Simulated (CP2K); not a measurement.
## NEXAFS of cyclopentane from linear-response TDDFT

Wanted: line positions and strengths at the C K edge of cyclopentane.

Calculated with CP2K 2026.2; linear-response TDDFT with core-valence separation, all-electron GAPW.

Report form: the programs' logs are mostly left out.

## Step 1: Starting point

Bond lengths: C1–C2 1.521 Å, C2–C3 1.528 Å, C3–C4 1.528 Å, C1–C5 1.519 Å, C4–C5 1.521 Å, C1–H6 1.096 Å, C1–H7 1.094 Å, C2–H8 1.094 Å, C2–H9 1.097 Å, C3–H10 1.095 Å, C3–H11 1.095 Å, C4–H12 1.097 Å, C4–H13 1.094 Å, C5–H14 1.096 Å. Angles: C1–C2–C3 105.4°, C1–C2–H8 112.1°, C1–C2–H9 109.9°, C3–C2–H8 112.2°, C3–C2–H9 109.6°, H8–C2–H9 107.6°, C2–C1–C5 103.2°, C2–C1–H6 110.2°, C2–C1–H7 112.4°, C5–C1–H6 110.3°, C5–C1–H7 112.5°, H6–C1–H7 108.3°, C2–C3–C4 106.3°, C2–C3–H10 111.2°.

## Step 2: Geometry

The start structure is a rough guess, built from the bonding pattern.

The input, run.inp:

```
&GLOBAL
  PROJECT mol
  RUN_TYPE GEO_OPT
  PRINT_LEVEL LOW
  PREFERRED_DIAG_LIBRARY SCALAPACK
&END GLOBAL
&MOTION
  &GEO_OPT
    OPTIMIZER BFGS
    MAX_ITER 60
    MAX_FORCE 6.0E-4
    MAX_DR 6.0E-3
    RMS_DR 3.0E-3
  &END GEO_OPT
&END MOTION
&FORCE_EVAL
  &DFT
    BASIS_SET_FILE_NAME BASIS_MOLOPT_UZH
    POTENTIAL_FILE_NAME POTENTIAL_UZH
    CHARGE 0
    &MGRID
      CUTOFF 320
      REL_CUTOFF 40
    &END MGRID
    &SCF
      EPS_SCF 1.0E-6
      MAX_SCF 60
    &END SCF
    &XC
      &XC_FUNCTIONAL PBE
      &END XC_FUNCTIONAL
    &END XC
  &END DFT
  &SUBSYS
    &CELL
      ABC 11 11 11
      PERIODIC XYZ
    &END CELL
    &TOPOLOGY
      &CENTER_COORDINATES
      &END CENTER_COORDINATES
    &END TOPOLOGY
    &COORD
      C     0.445500    0.848400    0.838400
      C     1.261100   -0.181300    0.071700
      C     0.236600   -1.139800   -0.533200
      C    -1.126300   -0.467800   -0.375300
      C    -0.823200    0.971300    0.012900
      H     0.211000    0.474100    1.841900
      H     0.971100    1.801900    0.942100
      H     1.982000   -0.697100    0.713100
      H     1.823300    0.310300   -0.731300
      H     0.247400   -2.107000   -0.019100
      H     0.465700   -1.327800   -1.587800
      H    -1.688300   -0.960500    0.427100
      H    -1.727100   -0.531100   -1.287600
      H    -0.636000    1.573500   -0.884000
      H    -1.642600    1.432800    0.571100
    &END COORD
    &KIND C
      BASIS_SET TZV2P-MOLOPT-PBE-GTH-q4
      POTENTIAL GTH-PBE-q4
    &END KIND
    &KIND H
      BASIS_SET TZV2P-MOLOPT-PBE-GTH-q1
      POTENTIAL GTH-PBE-q1
    &END KIND
  &END SUBSYS
&END FORCE_EVAL
```

The run is started by

```bash
OMP_NUM_THREADS=2 cp2k.psmp -i run.inp -o run.out
```

Run time: 58 s. Hardware: 2 threads of Arm Neoverse V1, shared host; peak memory 0.74 GiB; 99 s of CPU time.

The optimisation converged. Bond lengths (Å): C1–C2 1.540, C1–C5 1.536, C2–C3 1.555, C3–C4 1.555, C4–C5 1.540, C–H 1.098 to 1.102.

## Step 3: C K edge, PBEh(45%), aug-cc-pVDZ

One atom of each bonding pattern is excited: C1 (bonded to 2 C and 2 H), counted 2 times. In this conformer some atoms with the same bonds differ in their surroundings; their lines aren't computed.

The input, run.inp:

```
&GLOBAL
  PROJECT mol
  RUN_TYPE ENERGY
  PRINT_LEVEL LOW
  PREFERRED_DIAG_LIBRARY SCALAPACK
&END GLOBAL
&FORCE_EVAL
  &DFT
    BASIS_SET_FILE_NAME EMSL_BASIS_SETS
    POTENTIAL_FILE_NAME POTENTIAL
    AUTO_BASIS RI_XAS MEDIUM
    CHARGE 0
    &MGRID
      CUTOFF 300
      REL_CUTOFF 50
      NGRIDS 5
    &END MGRID
    &QS
      METHOD GAPW
    &END QS
    &POISSON
      PERIODIC NONE
      PSOLVER WAVELET
    &END POISSON
    &SCF
      SCF_GUESS ATOMIC
      EPS_SCF 1.0E-07
      MAX_SCF 60
    &END SCF
    &XC
      &XC_FUNCTIONAL
        &HYB_GGA_XC_PBEH
          _BETA 0.45
        &END HYB_GGA_XC_PBEH
      &END XC_FUNCTIONAL
      &HF
        FRACTION 0.45
        &MEMORY
          MAX_MEMORY 6000
        &END MEMORY
      &END HF
    &END XC
    &XAS_TDP
      &DONOR_STATES
        DEFINE_EXCITED BY_INDEX
        ATOM_LIST 1
        STATE_TYPES 1s
        N_SEARCH 5
        LOCALIZE
      &END DONOR_STATES
      TAMM_DANCOFF T
      N_EXCITED 30
      GRID C 150 200
      &KERNEL
        RI_REGION 3
        &XC_FUNCTIONAL
          &HYB_GGA_XC_PBEH
            _BETA 0.45
          &END HYB_GGA_XC_PBEH
        &END XC_FUNCTIONAL
        &EXACT_EXCHANGE
          FRACTION 0.45
        &END EXACT_EXCHANGE
      &END KERNEL
    &END XAS_TDP
    &LOCALIZE
    &END LOCALIZE
  &END DFT
  &SUBSYS
    &CELL
      ABC 12 12 12
      PERIODIC NONE
    &END CELL
    &TOPOLOGY
      &CENTER_COORDINATES
      &END CENTER_COORDINATES
    &END TOPOLOGY
    &COORD
      C     0.452924    0.861134    0.845378
      C     1.281308   -0.182245    0.072029
      C     0.240640   -1.160666   -0.542252
      C    -1.145068   -0.475050   -0.380170
      C    -0.835214    0.980574    0.017639
      H     0.212527    0.486045    1.853021
      H     0.980393    1.816766    0.970460
      H     2.015609   -0.694392    0.707907
      H     1.847732    0.317104   -0.727899
      H     0.256981   -2.134035   -0.034165
      H     0.467251   -1.358675   -1.598530
      H    -1.715619   -0.961799    0.424518
      H    -1.757795   -0.542743   -1.288892
      H    -0.641606    1.587854   -0.881304
      H    -1.660063    1.460130    0.562260
    &END COORD
    &KIND C
      BASIS_SET aug-cc-pVDZ
      POTENTIAL ALL
    &END KIND
    &KIND H
      BASIS_SET aug-cc-pVDZ
      POTENTIAL ALL
    &END KIND
  &END SUBSYS
&END FORCE_EVAL
```

Elapsed: 72 s, on 2 threads; peak memory 2.1 GiB.

205 basis functions. The leading line of an atom is its first one with 35 % of the strongest within 2.5 eV of its lowest line over the strength cut. The first lines with a strength over 0.0015, states within 0.01 eV together:

```tsv
atom	energy (eV)	states	strength, one atom
C1 (bonded to 2 C and 2 H), 2 alike	283.59	1	0.0081
	284.05	1	0.0152
	284.63	1	0.0022
	284.67	1	0.0016
	285.23	1	0.0057
	286.29	1	0.0090
	286.35	1	0.0213
```

On this uncorrected scale the thresholds (GW2X ionisation energy less its shift, from the run below) lie at C1 285.5 eV; lines above them are discretised continuum.

Broadened with Gaussians of full width 0.5 eV, alike atoms added (oscillator strength per eV; rows of zeros left out):

```tsv
E (eV)	sum
283.00	0.001
283.25	0.008
283.50	0.030
283.75	0.044
284.00	0.060
284.25	0.039
284.50	0.017
284.75	0.015
285.00	0.016
285.25	0.026
285.50	0.018
285.75	0.009
286.00	0.038
286.25	0.128
286.50	0.153
286.75	0.114
287.00	0.069
287.25	0.029
287.50	0.030
287.75	0.048
288.00	0.047
288.25	0.025
288.50	0.009
288.75	0.017
```

## Step 4: GW2X correction, C K edge

Changed: GW2X switched on. The orbitals of the earlier run with this functional and basis are copied in, so most of the SCF is skipped.

run.inp: that of step 3 with these lines changed.

```diff
@@ -25,3 +25,3 @@
     &SCF
-      SCF_GUESS ATOMIC
+      SCF_GUESS RESTART
       EPS_SCF 1.0E-07
@@ -64,2 +64,4 @@
       &END KERNEL
+      &GW2X
+      &END GW2X
     &END XAS_TDP
```

The job ended after 29 s (2 threads; peak memory 2.1 GiB; 54 s of CPU time).

The closing ENERGY line (-195.172 Ha) differs from the SCF total energy (-196.371 Ha); it is printed after the GW2X step and isn't used here.

Against PBEh(45%) in aug-cc-pVDZ, the leading line moves by +5.93 eV, to 289.52 eV.

```tsv
atom	GW2X shift (eV)	core ionisation energy (eV)	leading line (eV)	term value (eV)
C1	5.93	291.44	289.52	1.92
```

## Step 5: Another functional, C K edge

Changed: functional from PBEh(45%) to BHandHLYP.

run.inp: that of step 3 with these lines changed.

```diff
@@ -31,8 +31,7 @@
       &XC_FUNCTIONAL
-        &HYB_GGA_XC_PBEH
-          _BETA 0.45
-        &END HYB_GGA_XC_PBEH
+        &HYB_GGA_XC_BHANDHLYP
+        &END HYB_GGA_XC_BHANDHLYP
       &END XC_FUNCTIONAL
       &HF
-        FRACTION 0.45
+        FRACTION 0.5
         &MEMORY
@@ -56,8 +55,7 @@
         &XC_FUNCTIONAL
-          &HYB_GGA_XC_PBEH
-            _BETA 0.45
-          &END HYB_GGA_XC_PBEH
+          &HYB_GGA_XC_BHANDHLYP
+          &END HYB_GGA_XC_BHANDHLYP
         &END XC_FUNCTIONAL
         &EXACT_EXCHANGE
-          FRACTION 0.45
+          FRACTION 0.5
         &END EXACT_EXCHANGE
```

It took 76 s on 2 threads; peak memory 2 GiB.

Against PBEh(45%) in aug-cc-pVDZ, the leading line moves by +2.04 eV, to 285.63 eV; the strength of C1's goes from 0.0081 to 0.0101.

## Step 6: GW2X on another functional, C K edge

Changed: functional from PBEh(45%) to BHandHLYP and GW2X switched on. The orbitals of the earlier run with this functional and basis are copied in, so most of the SCF is skipped.

run.inp: that of step 3 with these lines changed.

```diff
@@ -25,3 +25,3 @@
     &SCF
-      SCF_GUESS ATOMIC
+      SCF_GUESS RESTART
       EPS_SCF 1.0E-07
@@ -31,8 +31,7 @@
       &XC_FUNCTIONAL
-        &HYB_GGA_XC_PBEH
-          _BETA 0.45
-        &END HYB_GGA_XC_PBEH
+        &HYB_GGA_XC_BHANDHLYP
+        &END HYB_GGA_XC_BHANDHLYP
       &END XC_FUNCTIONAL
       &HF
-        FRACTION 0.45
+        FRACTION 0.5
         &MEMORY
@@ -56,10 +55,11 @@
         &XC_FUNCTIONAL
-          &HYB_GGA_XC_PBEH
-            _BETA 0.45
-          &END HYB_GGA_XC_PBEH
+          &HYB_GGA_XC_BHANDHLYP
+          &END HYB_GGA_XC_BHANDHLYP
         &END XC_FUNCTIONAL
         &EXACT_EXCHANGE
-          FRACTION 0.45
+          FRACTION 0.5
         &END EXACT_EXCHANGE
       &END KERNEL
+      &GW2X
+      &END GW2X
     &END XAS_TDP
```

Elapsed: 30 s, on 2 threads; peak memory 2.1 GiB; 54 s of CPU time.

The closing ENERGY line (-195.172 Ha) differs from the SCF total energy (-196.442 Ha); it is printed after the GW2X step and isn't used here.

Against PBEh(45%) in aug-cc-pVDZ, the leading line moves by +5.51 eV, to 289.10 eV.

```tsv
atom	GW2X shift (eV)	core ionisation energy (eV)	leading line (eV)	term value (eV)
C1	3.47	291.40	289.10	2.30
```

## Step 7: Another basis, C K edge

Changed: basis from aug-cc-pVDZ to pc-1.

run.inp: that of step 3 with these lines changed.

```diff
@@ -95,3 +95,3 @@
     &KIND C
-      BASIS_SET aug-cc-pVDZ
+      BASIS_SET pc-1
       POTENTIAL ALL
@@ -99,3 +99,3 @@
     &KIND H
-      BASIS_SET aug-cc-pVDZ
+      BASIS_SET pc-1
       POTENTIAL ALL
```

Run time: 30 s. Hardware: 2 threads; peak memory 1.1 GiB.

Against PBEh(45%) in aug-cc-pVDZ, the leading line moves by +0.49 eV, to 284.08 eV; the strength of C1's goes from 0.0081 to 0.0146. The next line of C1 over the strength cut lies 0.31 eV higher, against 0.46.

```tsv
atom	energy (eV)	states	strength, one atom
C1 (bonded to 2 C and 2 H), 2 alike	284.08	1	0.0146
	284.39	1	0.0275
	285.72	1	0.0242
	285.90	1	0.0086
```

## Step 8: The C K edge level by level

```tsv
level	exact exchange (%)	C1 (eV)
PBEh(45%)	45	283.59
BHandHLYP	50	285.63
PBEh(45%) + GW2X	45	289.52
BHandHLYP + GW2X	50	289.10
```

Leading lines.

## Step 9: What came out

```json
{"C 1s ionisation energy, PBEh(45%) + GW2X": "C1 291.44 eV", "C K edge, leading lines, PBEh(45%) + GW2X": "C1 289.52 eV"}
```

What this shows: With GW2X the ionisation energy of C1 follows the functional less (291.44 and 291.40 eV) than the term value does (1.92 and 2.30 eV). At the C K edge the leading line of C1 moves from 283.6 eV (PBEh(45%)) to 285.6 eV (BHandHLYP); with GW2X it lies at 289.5 eV (PBEh(45%)) and 289.1 eV (BHandHLYP). Lines are vertical, at one geometry, with no vibrational structure. GW2X ionisation energies and lines can be off by 1 to 2 eV either way, and a good line position may hide errors that cancel. Atoms with the same bonds but other surroundings in this conformer are left out. These values hold no scalar relativity, about 0.1 eV for C 1s. Rydberg lines, and the discretised continuum above threshold, depend on the basis and the box.

[Logs are printed without paths, hosts, clocks, repeated set-up lines and the standing remarks that a program may print on its own settings, such as how far it seeks lower states.]

[Hosts, paths, dates, database ids (printed as entryN), source tags and the programs' standing remarks are cut or masked in the printed files.]
